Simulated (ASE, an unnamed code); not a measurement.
# A ladder of settings on Cu(111)/C(111) interface (72 atoms), part 3 of 4

One fixed geometry of Cu(111)/C(111) interface (72 atoms) is solved on a ladder of settings. A setting counts as converged where the r.m.s. difference of forces stays under 1 % of the r.m.s. force.

unnamed code; Kohn-Sham DFT, PBE, PAW (set soft_2), plane waves.

The cell: 18 Cu and 54 C. The host structure and its lattice constant were typed by rule, without a check against the phase diagram.

So far. Step 8 (Dispersion D3(BJ)+ATM): Forces differ from the reference by 6.6 meV/Å r.m.s., 0.60 % of their size; the pressure by -4.9 GPa. Step 9 (Support functions high): Forces differ from the reference by 0.93 meV/Å r.m.s., 0.084 % of their size, well within a tolerance of 1 %; the energy by -3.9 meV/atom and the pressure by -0.049 GPa. It took 2.1 min and 20 cycles; the reference's time can't be set against it, since the two runs asked for unlike analyses.

### 10. Support functions low

With localised support functions most steps grow linearly with size, though the diagonalisation grows faster unless the density matrix is cut; this run measures error and cost at this size. The level low gives here a grid of 30×36×48 points and a radius of 3.11 Å.

This step: Kohn-Sham DFT, PBE, PAW (set soft_2), localised support functions (low) (unnamed code).

Input file input.yaml:

```yaml
crystal:
  lattice:
    - [6.7181, 0.0, 0.0]
    - [-1.43961, 7.48043, 0.0]
    - [0.0, 0.0, 10.55683]
  atoms:
    [... the 72 atom lines of step 2 ...]
kpoints:
  mp_grid: { grid: [2, 2, 1] }
hamiltonian:
  xc: pbe
scf:
  occupations: { method: gaussian, width: 0.025 }
  eigensolver: { kind: { support_functions: { accuracy: low } } }
  max_iter: 150
output:
  forces: true
  stress: true
```

Command:

```console
$ dft run input.yaml --threads 8 --pin off --max-ram 15872MiB --backend cpu --events-out ev --progress --plain --runs-dir out
```

Numbers of over 12 decimals in the logs are rounded to 6 here.

Output:

```text
[...]
Crystal: 72 atoms, lattice volume = 530.526 Å³
Basis set: ecut = 420 eV, 10357 PW (Γ), exchange–correlation on 90×108×144 points (8 copies of the dense FFT grid, shifted against one another)
Bands: 335, of which v1, the nominal top of the filled ones, is band 279 counted from 1 (278 counted from 0)
Symmetry: 1 space group operations
k-points: 4
[...]
Eigensolver: Support functions (low, 30×36×48 points, laid for a spacing of at most 0.228497 Å, radius 3.105614 Å, up to 3.173150 Å in less dense regions, 2 species' potentials softened for the grid, 2 wholly corrected for its errors in the mean over positions, 2 with the egg-box correction, energy correction by stochastic trace)
[...]
SCF iter   1: F=—  HF=-132767.173243 eV  |F-HF|=—  |Δ(HF+E_count)|=         —  Δρ=1.32e-1  dr2=7.99e1  ethr=1.00e-1
[...]
SCF iter  13: F=—  HF=-132769.288081 eV  |F-HF|=—  |Δ(HF+E_count)|=   2.34e-3  Δρ=6.86e-5  dr2=3.19e-5  ethr=2.04e-8  κ⁻¹=5.7e-5(r=7)
SCF iter  14: F=-132769.290061 eV  HF=-132769.290064 eV  |F-HF|=2.96e-6  |Δ(HF+E_count)|=   1.98e-3  Δρ=3.40e-5  dr2=4.42e-6  ethr=5.72e-9
SCF 1 converged in 14 iterations: F = -132769.323459 eV  dr2 = 4.42e-6
[...]
SCF converged after 14 iterations
[...]
Free energy (F): -132769.323459 eV
[...]
Internal energy: -132769.316451 eV  (E = F + TS)
E sigma→0 (E₀):  -132769.319955 eV
Entropy (-TS):   -0.007008 eV (-0.097 meV/atom)
Fermi energy:    14.569324 eV
[...]
Σ components = -132769.323459   (vs F -132769.323459, Δ=0.00e0)
--- Forces (eV/Å), atoms counted from 1 ---
  atom   1  Cu    -0.22826483    -0.13482311     1.40708940
  atom   2  Cu     0.05495824    -0.22295741     1.03855473
  atom   3  Cu     0.39039551     0.05248376     1.12145900
  atom   4  Cu    -0.01086703     0.09188028     0.58138271
[...]
atom  72  C      0.18503828     1.42100074     2.36392401
  max |Σ_I F_I| component: 1.62e-2 eV/Å
--- Stress (GPa, compression-positive) ---
       -1.392234       0.075216       0.316215
        0.075213      -0.568778      -0.726375
        0.316213      -0.726372       6.443101
  P = ⅓ Tr σ = 1.4940 GPa (14.940 kbar)
--- Band table (eV) ---
[...]
```

Run time: 41 s. Hardware: 8 threads of Intel Xeon Platinum 8488C (Sapphire Rapids), shared host; peak memory 1.7 GiB; 5 min of CPU time.

Keys that differ from the reference: support_functions.accuracy = "low" and scf.max_iter = 150.

Forces differ from the reference by 1.6 meV/Å r.m.s., 0.14 % of their size, well within a tolerance of 1 %; the energy by -3.9 meV/atom and the pressure by -0.034 GPa. It took 41 s and 14 cycles; the reference's time can't be set against it, since the two runs asked for unlike analyses.

### 11. Other settings

Changed here: hamiltonian.pseudopotentials.kind = "paw" and hamiltonian.pseudopotentials.source = "jth".

This step: Kohn-Sham DFT, PBE, PAW (jth set), plane waves (unnamed code).

input.yaml, the sections that differ from step 10:

```yaml
hamiltonian:
  xc: pbe
  pseudopotentials: { kind: paw, source: jth }
scf:
  occupations: { method: gaussian, width: 0.025 }
output:
  forces: true
  stress: true
  populations: true
  dos:
    method: { smearing: { sigma: 0.08 } }
    de: 0.1
    projected:
      site_lists:
        C: [18, 19, 20, 21, 22, 23, 24, 25, 26, 27, 28, 29, 30, 31, 32, 33, 34, 35, 36, 37, 38, 39, 40, 41, 42, 43, 44, 45, 46, 47, 48, 49, 50, 51, 52, 53, 54, 55, 56, 57, 58, 59, 60, 61, 62, 63, 64, 65, 66, 67, 68, 69, 70, 71]
        Cu: [0, 1, 2, 3, 4, 5, 6, 7, 8, 9, 10, 11, 12, 13, 14, 15, 16, 17]
  eigenvalues: true
# crystal, kpoints: as in step 10
```

Output:

```text
Warning: <dir> the checks of this Cu dataset prove no rule for summing its radial tables, as where they were carried onto another mesh than they were made on, and Gregory's rule is taken, under which a leading mesh point left out moves its sums only by what lay on the interval it spanned. [...]
Warning: <dir> the checks of this C dataset prove no rule for summing its radial tables, as where they were carried onto another mesh than they were made on, and Gregory's rule is taken, under which a leading mesh point left out moves its sums only by what lay on the interval it spanned. [...]
[...]
Crystal: 72 atoms, lattice volume = 530.526 Å³
Basis set: ecut = 1350 eV, 59779 PW (Γ), exchange–correlation on 240×270×360 points (8 copies of the dense FFT grid, shifted against one another)
Bands: 351, of which v1, the nominal top of the filled ones, is band 279 counted from 1 (278 counted from 0)
Symmetry: 1 space group operations
[...]
k-points: 4
[...]
SCF iter   1: F=—  HF=-132773.693425 eV  |F-HF|=—  |Δ(HF+E_count)|=         —  Δρ=1.27e-1  dr2=8.54e1  ethr=3.10e-3  ⟨swp⟩=7.5  Hψ=7970  notcnv=0  defer=156
[...]
SCF iter  15: F=—  HF=-132756.570567 eV  |F-HF|=—  |Δ(HF+E_count)|=   6.46e-8  Δρ=2.92e-6  dr2=1.07e-7  ethr=1.30e-10  ⟨swp⟩=2.0  Hψ=1554  notcnv=0  defer=252
SCF iter  16: F=-132756.570567 eV  HF=-132756.570567 eV  |F-HF|=1.99e-8  |Δ(HF+E_count)|=   1.23e-8  Δρ=1.02e-6  dr2=2.06e-8  ethr=1.79e-11  ⟨swp⟩=15.0  Hψ=7704  notcnv=0
SCF 1 converged in 16 iterations: F = -132756.570567 eV  dr2 = 2.06e-8
[...]
SCF converged after 16 iterations
Free energy (F): -132756.570567 eV
[...]
Internal energy: -132756.563559 eV  (E = F + TS)
E sigma→0 (E₀):  -132756.567063 eV
Entropy (-TS):   -0.007007 eV (-0.097 meV/atom)
Fermi energy:    15.807947 eV
[...]
Σ components = -132756.570567   (vs F -132756.570567, Δ=0.00e0)
--- Forces (eV/Å), atoms counted from 1 ---
  atom   1  Cu    -0.22802020    -0.13527633     1.41705691
  atom   2  Cu     0.05535639    -0.22494479     1.03922851
  atom   3  Cu     0.39325996     0.05227977     1.13008706
  atom   4  Cu    -0.01049840     0.09211901     0.58143492
[...]
atom  72  C      0.18412280     1.41886807     2.35914037
  max |Σ_I F_I| component: 7.18e-4 eV/Å
--- Stress (GPa, compression-positive) ---
       -1.732373       0.078711       0.324084
        0.078711      -0.921086      -0.726105
        0.324084      -0.726105       6.214130
  P = ⅓ Tr σ = 1.1869 GPa (11.869 kbar)
--- Band table (eV) ---
[...]
--- Löwdin populations: 72 sites ---
  site symbol       q [e]
     0     Cu     18.5412
     1     Cu     18.7224
     2     Cu     18.5457
[...]
71      C      3.9806
  spilling = 0.005257 (of n_electrons = 558.000000)
```

It took 57 s on 8 threads; peak memory 12 GiB.

The program notes that it cut back its work space to fit the memory limit. Further notices: radial quadrature taken.

Forces differ from the reference by 5.3 meV/Å r.m.s., 0.48 % of their size; the pressure by -0.34 GPa. It took 57 s and 16 cycles; the reference's time can't be set against it, since the two runs asked for unlike analyses.

### 12. Cost against change

Each row is set against the plane-wave reference (Kohn-Sham DFT, PBE, PAW (set soft_2), plane waves; r.m.s. force component 1.10 eV/Å). Energies are set beside the reference only for runs with its functional, potentials and electron count. The program adds a Pulay correction for the finite basis to its stress, so pressure follows the cutoff otherwise than in a code without one. Times are for 8 threads of Intel Xeon Platinum 8488C (Sapphire Rapids), shared host. The reference's time includes the DOS and grids, which some other runs skip.

| run | Δ force, r.m.s. (meV/Å) | share of r.m.s. force (%) | Δ energy (meV/atom) | Δ pressure (GPa) | cycles | time | host memory (GiB) |
| --- | --- | --- | --- | --- | --- | --- | --- |
| reference | - | - | - | - | 15 | 14 s | 3.5 |
| accuracy high | 0.013 | 0.0012 | 0 | -1.0e-4 | 18 | 14 s | 3.6 |
| functional LDA | 42.9 | 3.89 | - | -14.3 | 15 | 11 s | 3.5 |
| cutoff 250 eV | 182 | 16.5 | 926 | 7.53 | 11 | 5.2 s | 2.0 |
| Γ point alone | 103 | 9.37 | 19.4 | -0.0356 | 13 | 2.9 s | 0.99 |
| cutoff 200 eV | 539 | 48.9 | 4901 | 13.9 | 11 | 4.8 s | 1.6 |
| dispersion D3(BJ)+ATM | 6.60 | 0.599 | - | -4.93 | 15 | 12 s | 3.6 |
| support functions high | 0.927 | 0.0841 | -3.88 | -0.0494 | 20 | 2.1 min | 3.5 |
| support functions low | 1.56 | 0.142 | -3.93 | -0.0335 | 14 | 41 s | 1.7 |
| hamiltonian.pseudopotentials.kind = "paw" and hamiltonian.pseudopotentials.source = "jth" | 5.31 | 0.482 | - | -0.341 | 16 | 57 s | 12 |

### 13. The reference in detail

With the settings judged, the reference run is read for its physics.

Length of the force by element:

| element | coordination | atoms | mean length of the force (eV/Å) | spread | least | most |
| --- | --- | --- | --- | --- | --- | --- |
| C | all | 54 | 1.97 | 0.743 | 0.638 | 4.38 |
| Cu | all | 18 | 1.07 | 0.354 | 0.545 | 1.60 |

Intrinsic-atomic-orbital charges by element:

| element | coordination | atoms | mean charge (e) | spread | least | most |
| --- | --- | --- | --- | --- | --- | --- |
| C | all | 54 | -0.104 | 0.162 | -0.454 | 0.0158 |
| Cu | all | 18 | 0.311 | 0.092 | 0.208 | 0.412 |

By region:

| region | atoms | mean length of the force (eV/Å) | net charge (e) |
| --- | --- | --- | --- |
| Cu | 18 | 1.07 | 5.6 |
| C | 54 | 1.97 | -5.6 |

States in the cell by windows of 1 eV, zero at the Fermi level; the larger projections on atomic orbitals stand beside the total:

| from (eV) | to (eV) | total | Cu d | C p | Cu s | C s |
| --- | --- | --- | --- | --- | --- | --- |
| -10 | -9 | 9.2 | 0.2 | 7.0 | 0.3 | 1.7 |
| -9 | -8 | 17.8 | 0.4 | 13.6 | 1.6 | 2.2 |
| -8 | -7 | 17.3 | 0.6 | 14.0 | 0.8 | 1.8 |
| -7 | -6 | 20.7 | 1.3 | 15.9 | 1.9 | 1.5 |
| -6 | -5 | 34.6 | 8.9 | 20.6 | 3.5 | 1.4 |
| -5 | -4 | 37.7 | 21.1 | 13.7 | 1.8 | 0.7 |
| -4 | -3 | 67.9 | 51.0 | 14.5 | 1.1 | 0.8 |
| -3 | -2 | 81.8 | 67.9 | 11.2 | 1.6 | 0.7 |
| -2 | -1 | 28.6 | 18.8 | 7.3 | 1.6 | 0.5 |
| -1 | 0 | 12.7 | 4.6 | 6.0 | 0.8 | 0.8 |
| 0 | 1 | 12.8 | 2.1 | 6.0 | 1.7 | 1.1 |
| 1 | 2 | 3.7 | 0.5 | 0.6 | 1.3 | 0.2 |
| 2 | 3 | 2.6 | 0.2 | 0.3 | 0.8 | 0.2 |
| 3 | 4 | 12.6 | 0.7 | 3.5 | 3.8 | 1.4 |
| 4 | 5 | 8.4 | 0.3 | 2.2 | 2.0 | 1.4 |

Between -26 and -10 eV lie 86 more states.

The stored curve holds about 414 of the 558 electrons; the rest, give or take the few that broadening carries across the Fermi level, lie in deeper levels below its range.

The levels nearest the highest filled one (over half full), pooled over k-points and spins:

| level less the highest filled one (eV) | occupation |
| --- | --- |
| -0.149 | 2 |
| -0.146 | 2 |
| -0.140 | 2 |
| -0.124 | 2 |
| -0.0637 | 2 |
| 0 | 1.09 |
| 0.0041 | 0.907 |
| 0.116 | 0 |
| 0.122 | 0 |
| 0.161 | 0 |
| 0.163 | 0 |
| 0.179 | 0 |

Planar average of the electrostatic potential energy along the normal, with the Fermi level as zero, after a running mean with a triangular window 4 Å wide at its base:

| height (Å) | potential energy (eV) |
| --- | --- |
| 0.0 | -10.24 |
| 0.3 | -9.75 |
| 0.6 | -9.38 |
| 0.9 | -9.14 |
| 1.2 | -8.99 |
| 1.5 | -8.84 |
| 1.8 | -8.60 |
| 2.1 | -8.21 |
| 2.3 | -7.75 |
| 2.6 | -7.34 |
| 2.9 | -7.10 |
| 3.2 | -7.12 |
| 3.5 | -7.34 |
| 3.8 | -7.78 |
| 4.1 | -8.45 |
| 4.4 | -9.25 |
| 4.7 | -10.00 |
| 5.0 | -10.57 |
| 5.4 | -11.04 |
| 5.7 | -11.22 |
| 6.0 | -11.38 |
| 6.3 | -11.51 |
| 6.6 | -11.64 |
| 6.9 | -11.74 |
| 7.2 | -11.81 |
| 7.5 | -11.87 |
| 7.8 | -11.91 |
| 8.1 | -11.96 |
| 8.4 | -12.03 |
| 8.7 | -12.08 |
| 8.9 | -12.06 |
| 9.2 | -11.93 |
| 9.5 | -11.69 |
| 9.8 | -11.38 |
| 10.1 | -10.99 |
| 10.4 | -10.50 |

Valence density in the cb plane at fractional x = 0.001, with atoms of Cu and C within 0.2 Å of it. It is the smooth field of the valence electrons, not physical close to the nuclei.

Ten steps, logarithmic in the rise over the least value, from '_' (0 e/Å³) to '@' (50 e/Å³), each cell a mean:
```
%%**::________________..::----::::----::..____________..==%%
==::..____....________..::::::....::::::..______....____::==
..______..::::..______........____....::........::::..____..
________..::--::______......________..::......::::::..______
::..______......______........____..::::..__....::....__....
**==..________________..::::::::::::::::..______________::++
@@##::________________..::------::----::..____________..==%%
@@**::________________..::----::::----::..____________..==%%
++--..____....________..::::::....::::::..______....____::==
..______....::..______........____..............::::..____..
________..::::..______......________..........::::::..______
::..______....________........____..::::..__....::....__..::
**==..________________..::::::::..::::::..______________--**
@@##::________________..::----::::----::..____________..==%%
%%**::________________..::----::::----::..____________..==##
==--..____....________..::::::....::::::..______....____..--
..______..::::..______........____..::::........::::..____..
________..::--::______......______....::......::::::..______
::..______..::..______........____..::::........::....__..::
**==..________________..::::::::::::::::..____________..--**
@@**::________________..::------------::..____________..++@@
```
Columns run along c (10.6 Å), rows up along b (7.6 Å). Atoms in or near the plane, at fractional coordinates: Cu at (0.00, 0.66), Cu at (0.00, 0.33), Cu at (0.00, 0.00), C at (0.45, 0.33), C at (0.60, 0.33), C at (0.45, 0.66), C at (0.60, 0.66), C at (0.45, 0.00), C at (0.60, 0.00).

(Continued in part 4 of 4.)

[Logs are printed without paths, hosts, clocks, repeated set-up lines and the standing remarks that a program may print on its own settings, such as how far it seeks lower states.]

[Hosts, paths, dates, database ids (printed as entryN), source tags and the programs' standing remarks are cut or masked in the printed files.]
